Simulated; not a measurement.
## 1T-SnSSe under TiGe2As4, AA': dipole of the cell against applied field, fitted and tested on a withheld row

System: 1T-SnSSe under TiGe2As4, AA', 1 Se, 1 Sn, 1 S, 4 As, 2 Ge and 1 Ti in the cell. Cell as run: a = 3.736, b = 3.736, c = 34.797 Å, angles 90.0, 90.0, 120.0°, 10 atoms. From the study “Stack of 1T-SnSSe under TiGe2As4, upper layer turned by 180° in a perpendicular field”.

Method: plane-wave DFT, PBE-D3(BJ), built-in PAW; response to a field along the normal, atoms held. The program's warnings: xc potential rough in thin density. There is no gap over 0.03 eV, with or without the field. The main runs have no spin polarisation; a magnetic state could lie lower and would change these results. The field series itself is without spin-orbit coupling. The outer anions sit over the metal atoms, one of several polytypes of such layers and not the lowest for every compound.

The table, with one value held back:

```
applied field (V/Å)  dipole of the cell (e·Å)
              -0.25                   -0.3108
              -0.03                   -0.0369
                  0                    0.0007
               0.03                    0.0383
               0.15                         ?
               0.25                    0.3145
```

**Question.** Fit the rows given and predict the dipole of the cell at applied field = 0.15 V/Å.

**Law.** In a weak field the induced dipole is proportional to the field, so the points should lie on a straight line whose intercept is the permanent dipole. In symbols, p = c0 + c1 F, with dipole of the cell in e·Å.

**Fit.** Least squares on 5 rows: the means are 0 for F and 0.00116 for the value; the sums about the means are Sxx = 0.1268 and Sxy = 0.158581. So c1 = Sxy/Sxx = 1.25064 and c0 = 0.00116 − c1 × 0 = 0.00116.

```
applied field (V/Å)  computed       fit  computed − fit
              -0.25   -0.3108  -0.31150         0.00070
              -0.03   -0.0369  -0.03636        -0.00054
                  0    0.0007   0.00116        -0.00046
               0.03    0.0383   0.03868        -0.00038
               0.25    0.3145   0.31382         0.00068
```

The slope, 1.25 e Å²/V, is the response of the cell; times 14.40 eV Å it is a polarisability volume α of 18 Å³. Over the cell's area of 12.09 Å², 4πα/A = 18.7 Å, which in a slab model is d (1 − 1/ε).

**Prediction.** At applied field = 0.15 V/Å the law predicts 0.18876 e·Å. The computed value is 0.1889 e·Å, 0.00014 above the prediction (0.1 % of it). The row lies between fitted rows, so this is an interpolation. The miss is smaller than the rms residual of the fit, 0.00057.

Wall times in the study that this comes from, which may hold more runs than are used here (PBE-D3(BJ), TiSnGe2As4SeS, 10 atoms, k-mesh 12×12×1, cutoff 420 eV), all on 4 threads of Arm Neoverse V1, shared host:

| run | runs | wall time |
| --- | --- | --- |
| SCF, bands and DOS | 2 | 83 to 89 s each |
| SCF and bands | 4 | 63 to 65 s each |

[Logs are printed without paths, hosts, clocks, repeated set-up lines and the standing remarks that a program may print on its own settings, such as how far it seeks lower states.]

[Hosts, paths, dates, database ids (printed as entryN), source tags and the programs' standing remarks are cut or masked in the printed files.]

[Maps of the electrostatic potential energy from the program leave out the sawtooth potential of an applied field or a dipole correction, so their vacuum need not be flat; planar profiles and work functions include it.]
